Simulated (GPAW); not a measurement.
# Work function of puckered GeS monolayer at several levels, part 2 of 2

Wanted: work functions and dipole of puckered GeS monolayer, with the cost of each level. Where a layer proves gapped, the work function hangs on where the smearing puts the Fermi level, and the band edges take its place.

GPAW 26.7.0; GPAW, PAW setups; layer in a repeated cell with vacuum, relaxation of atoms and in-plane cell (the session's first sound run).

So far, upper work function (eV): step 3 (the slab's potential, PBE, GPAW) 4.20; step 4 (LDA) 4.49; step 5 (GPAW, PAW setups) 5.03; step 6 (revPBE) 4.09; step 7 (RPBE) 4.08.

## 8. OptPBE vdW: xc = "optPBE-vdW"

Level of this step: GPAW, PAW setups; slab in vacuum (GPAW).

The same geometry under optPBE-vdW, to see how far the functional moves the levels against the vacuum (the van der Waals functionals take revPBE setups).

run.py reads:

```python
import json
import numpy as np
from ase import Atoms
from gpaw import GPAW, PW

slab = Atoms(
    ['Ge', 'S', 'S', 'Ge'],
    positions=[
        [0.28210, 0.00000, 7.00000],
        [1.93072, 1.83303, 7.20259],
        [4.14356, 0.00000, 9.35780],
        [2.49495, 1.83303, 9.56041]],
    cell=[[4.42568, 0.0, 0.0], [-0.0, 3.66606, 0.0], [0.0, 0.0, 16.5604]],
    pbc=[True, True, False])

slab.calc = GPAW(mode=PW(400), xc='optPBE-vdW', kpts={'size': (6, 8, 1), 'gamma': True},
                 occupations={'name': 'fermi-dirac', 'width': 0.05}, nbands='200%',
                 convergence={'density': 1e-05}, maxiter=200,
                 poissonsolver={'dipolelayer': 'xy'},
                 symmetry={'tolerance': 1e-3}, txt='slab.txt')
result = {}
energy = slab.get_potential_energy()
fermi = slab.calc.get_fermi_level()
v = slab.calc.get_electrostatic_potential().mean((0, 1)) - fermi
n = slab.calc.get_pseudo_density().mean((0, 1))
L = slab.cell[2, 2]
z = np.arange(len(v)) * L / len(v)
low, high = slab.positions[:, 2].min(), slab.positions[:, 2].max()
below, above = np.interp([low - 4.8, high + 4.8], z, v)
slopes = [np.interp(x, z, np.gradient(v, z)) for x in (low - 4.8, high + 4.8)]
eps = np.array([[slab.calc.get_eigenvalues(k, s) for k in range(len(slab.calc.get_ibz_k_points()))]
                for s in range(slab.calc.get_number_of_spins())]) - fermi
top, bottom = eps[eps < 0].max(), eps[eps > 0].min()
dipole = slab.get_dipole_moment()[2]
print(f'energy {energy:.4f} eV, Fermi level {fermi:.4f} eV, dipole {dipole:.5f} e A')
print(f'potential 4.8 A off the faces, from the Fermi level: lower {below:.4f} eV, upper {above:.4f} eV')
print(f'slope of the potential there: lower {slopes[0]:.5f}, upper {slopes[1]:.5f} eV/A')
print(f'nearest levels on the mesh: {top:.4f} and {bottom:.4f} eV')
print('magnetic moment', round(slab.get_magnetic_moment(), 3))
result.update(energy=energy, fermi=fermi, dipole=dipole, below=below, above=above, slopes=slopes, edges=[top, bottom],
              z=z.tolist(), v=v.tolist(), n=n.tolist(), positions=slab.positions.tolist(),
              forces=slab.get_forces(apply_constraint=False).tolist(), moments=slab.get_magnetic_moments().tolist())
json.dump(result, open('result.json', 'w'))
```

The run is started by

```console
$ OMP_NUM_THREADS=1 OPENBLAS_NUM_THREADS=1 python run.py
```

The program printed:

```text
energy -51.8710 eV, Fermi level -1.1002 eV, dipole 0.00103 e A
potential 4.8 A off the faces, from the Fermi level: lower 4.3800 eV, upper 4.3800 eV
slope of the potential there: lower -0.00030, upper 0.00030 eV/A
nearest levels on the mesh: -0.9036 and 0.8772 eV
magnetic moment 0.0
```

Elapsed: 48 s, on 1 thread of Arm Neoverse V1, shared host; peak memory 0.37 GiB.

This step gave:

- dipole along the normal: 0.001032 e·Å
- levels nearest the Fermi level on the mesh: -0.9036, 0.8772 eV from the Fermi level
- upper work function: 4.380 eV
- lower work function: 4.380 eV
- upper ionisation energy: 5.284 eV

Table of electrostatic potential energy of an electron (without an applied field's), less the Fermi level, planar mean by z:

z (Å), electrostatic potential energy of an electron (without an applied field's), less the Fermi level, planar mean (eV) and a bar from the least value:
```
      0.0        4.4 ##############################
      0.5        4.4 ##############################
      1.0        4.4 ##############################
      1.5        4.4 ##############################
      2.0        4.4 ##############################
      2.5        4.4 ##############################
      3.0        4.4 ##############################
      3.5        4.4 ##############################
      4.0        4.4 ##############################
      4.5        4.3 ##############################
      5.0        4.2 ##############################
      5.5        3.8 #############################
      6.0        2.2 ###########################
      6.5       -4.4 ###################
      7.0      -18.1 #
      7.5      -10.8 ###########
      8.0       -0.3 ########################
      8.5        0.2 #########################
      9.0       -8.8 #############
      9.5      -19.0 
     10.0       -5.9 #################
     10.5        1.7 ###########################
     11.0        3.7 #############################
     11.5        4.2 ##############################
     12.0        4.3 ##############################
     12.5        4.4 ##############################
     13.0        4.4 ##############################
     13.5        4.4 ##############################
     14.0        4.4 ##############################
     14.5        4.4 ##############################
     15.0        4.4 ##############################
     15.5        4.4 ##############################
     16.0        4.4 ##############################
```

The highest filled level lies 0.904 eV under the Fermi level, so the ionisation energy from the upper face is 4.380 + 0.904 = 5.284 eV, against 5.094 eV in the base run.

## 9. Real-space grid: mode = "fd"

A real-space grid is a second complete basis, so it checks the plane-wave result.

run.py: that of step 8 with these lines changed.

```diff
@@ -3,3 +3,3 @@
 from ase import Atoms
-from gpaw import GPAW, PW
+from gpaw import GPAW
 
@@ -15,3 +15,3 @@
 
-slab.calc = GPAW(mode=PW(400), xc='optPBE-vdW', kpts={'size': (6, 8, 1), 'gamma': True},
+slab.calc = GPAW(mode='fd', h=0.18, xc='PBE', kpts={'size': (6, 8, 1), 'gamma': True},
                  occupations={'name': 'fermi-dirac', 'width': 0.05}, nbands='200%',
```

The program printed:

```text
energy -18.1251 eV, Fermi level -4.2026 eV, dipole 0.00000 e A
potential 4.8 A off the faces, from the Fermi level: lower 4.2025 eV, upper 4.2025 eV
slope of the potential there: lower -0.00011, upper 0.00011 eV/A
nearest levels on the mesh: -0.8903 and 0.8692 eV
magnetic moment 0.0
```

Elapsed: 2.1 min, on 1 thread; peak memory 0.58 GiB.

This step gave:

| Item | Value |
| --- | --- |
| dipole along the normal | 4.43e-6 e·Å |
| levels nearest the Fermi level on the mesh | -0.8903, 0.8692 eV from the Fermi level |
| upper work function | 4.202 eV |
| lower work function | 4.203 eV |
| upper ionisation energy | 5.093 eV |

The highest filled level lies 0.890 eV under the Fermi level, so the ionisation energy from the upper face is 4.202 + 0.890 = 5.093 eV, against 5.094 eV in the base run.

## 10. Atomic orbitals: mode = "lcao"

Atom-centred orbitals end a few angstrom from the surface, which tests how much the density's tail matters.

run.py: that of step 9 with these lines changed.

```diff
@@ -15,4 +15,4 @@
 
-slab.calc = GPAW(mode='fd', h=0.18, xc='PBE', kpts={'size': (6, 8, 1), 'gamma': True},
-                 occupations={'name': 'fermi-dirac', 'width': 0.05}, nbands='200%',
+slab.calc = GPAW(mode='lcao', basis='dzp', h=0.18, xc='PBE', kpts={'size': (6, 8, 1), 'gamma': True},
+                 occupations={'name': 'fermi-dirac', 'width': 0.05}, nbands='120%',
                  convergence={'density': 1e-05}, maxiter=200,
```

The program printed:

```text
energy -17.4435 eV, Fermi level -4.2110 eV, dipole 0.00001 e A
potential 4.8 A off the faces, from the Fermi level: lower 4.2110 eV, upper 4.2110 eV
slope of the potential there: lower -0.00000, upper 0.00000 eV/A
nearest levels on the mesh: -0.8918 and 0.8786 eV
magnetic moment 0.0
```

Wall time 48 s (1 thread); peak memory 0.28 GiB.

This step gave:

```
dipole along the normal                    : 5.23e-6 e·Å
levels nearest the Fermi level on the mesh : -0.8918, 0.8786 eV from the Fermi level
upper work function                        : 4.211 eV
lower work function                        : 4.211 eV
upper ionisation energy                    : 5.103 eV
```

Table of electrostatic potential energy of an electron (without an applied field's), less the Fermi level, planar mean by z:

| z (Å) | electrostatic potential energy of an electron (without an applied field's), less the Fermi level, planar mean (eV) |
| --- | --- |
| 0.0 | 4.21 |
| 0.5 | 4.21 |
| 1.0 | 4.21 |
| 1.5 | 4.21 |
| 2.0 | 4.21 |
| 2.5 | 4.21 |
| 3.0 | 4.21 |
| 3.5 | 4.21 |
| 4.0 | 4.21 |
| 4.5 | 4.20 |
| 5.0 | 4.14 |
| 5.5 | 3.78 |
| 6.0 | 2.11 |
| 6.5 | -4.46 |
| 7.0 | -18.3 |
| 7.5 | -11.0 |
| 8.0 | -0.475 |
| 8.5 | 0.00597 |
| 9.0 | -9.01 |
| 9.5 | -19.1 |
| 10.0 | -5.90 |
| 10.5 | 1.70 |
| 11.0 | 3.68 |
| 11.5 | 4.12 |
| 12.0 | 4.20 |
| 12.5 | 4.21 |
| 13.0 | 4.21 |
| 13.5 | 4.21 |
| 14.0 | 4.21 |
| 14.5 | 4.21 |
| 15.0 | 4.21 |
| 15.5 | 4.21 |
| 16.0 | 4.21 |

The highest filled level lies 0.892 eV under the Fermi level, so the ionisation energy from the upper face is 4.211 + 0.892 = 5.103 eV, against 5.094 eV in the base run.

## 11. All levels side by side

Times are for 1 thread of Arm Neoverse V1, shared host. Results by setting:

| no. | run | upper ionisation energy (eV) | time | memory (GiB) |
| --- | --- | --- | --- | --- |
| 1 | pw | 5.094 | 38 s | 0.22 |
| 2 | LDA | 5.309 | 35 s | 0.21 |
| 3 | vdW DF2 | 5.414 | 48 s | 0.37 |
| 4 | revPBE | 5.009 | 38 s | 0.22 |
| 5 | RPBE | 5.009 | 39 s | 0.22 |
| 6 | optPBE vdW | 5.284 | 48 s | 0.37 |
| 7 | fd | 5.093 | 2.1 min | 0.58 |
| 8 | lcao | 5.103 | 48 s | 0.28 |

## 12. Side by side

Results and costs are gathered.

This step: comparison of work functions, dipole and cost (GPAW 26.7.0).

Ladder, by row:

| step | code | work function, upper (eV) | work function, lower (eV) | dipole (e Å) | wall time (s) | peak memory (GiB) | threads |
| --- | --- | --- | --- | --- | --- | --- | --- |
| pw | GPAW | 4.202 | 4.202 | 0.001035 | 38.48 | 0.22 | 1 |
| LDA | GPAW | 4.485 | 4.486 | 0.001054 | 35.32 | 0.21 | 1 |
| vdW-DF2 | GPAW | 5.032 | 5.032 | 0.001032 | 47.78 | 0.37 | 1 |
| revPBE | GPAW | 4.09 | 4.09 | 0.001031 | 38.39 | 0.22 | 1 |
| RPBE | GPAW | 4.083 | 4.083 | 0.00103 | 39.01 | 0.22 | 1 |
| optPBE-vdW | GPAW | 4.38 | 4.38 | 0.001032 | 48.5 | 0.37 | 1 |
| fd | GPAW | 4.202 | 4.203 | 4.43e-6 | 123.3 | 0.58 | 1 |
| lcao | GPAW | 4.211 | 4.211 | 5.23e-6 | 48.49 | 0.28 | 1 |

## 13. What came out

| Item | Value |
| --- | --- |
| work function, both faces (Fermi level placed in the gap by the smearing) | 4.20 eV |
| ionisation energy from the upper face (highest filled level on the mesh) | 5.09 eV |
| electron affinity from the upper face (lowest empty Kohn-Sham level on the mesh) | 3.33 eV |
| dipole along the normal | 0.0010 e Å, near the numerical noise |

With plane waves and PBE the ionisation energy from the upper face is 5.09 eV and the Kohn-Sham electron affinity 3.33 eV. The levels nearest the Fermi level on the mesh lie 1.76 eV apart, so the slab is gapped there: the smearing puts the Fermi level inside the gap, and from either face the ionisation energy is the work function plus 0.89 eV. Both are Kohn-Sham levels on the mesh, and semilocal gaps are too small, so the affinity tends to come out too large and the ionisation energy too small. Work functions of a gapped slab move with the place of the Fermi level in the gap; over the runs without a planted fault the highest filled level on the mesh lies 5.01 (revPBE) to 5.41 eV (vdW-DF2) under the upper vacuum level. The small printed dipole stands for a step of -12 meV from the lower to the upper face, and the probes find -0.044 meV; values this small are near the numerical noise of both. The layer's cell and atoms come from the relaxation; spin-orbit coupling and temperature are left out.

[Logs are printed without paths, hosts, clocks, repeated set-up lines and the standing remarks that a program may print on its own settings, such as how far it seeks lower states.]

[Hosts, paths, dates, database ids (printed as entryN), source tags and the programs' standing remarks are cut or masked in the printed files.]
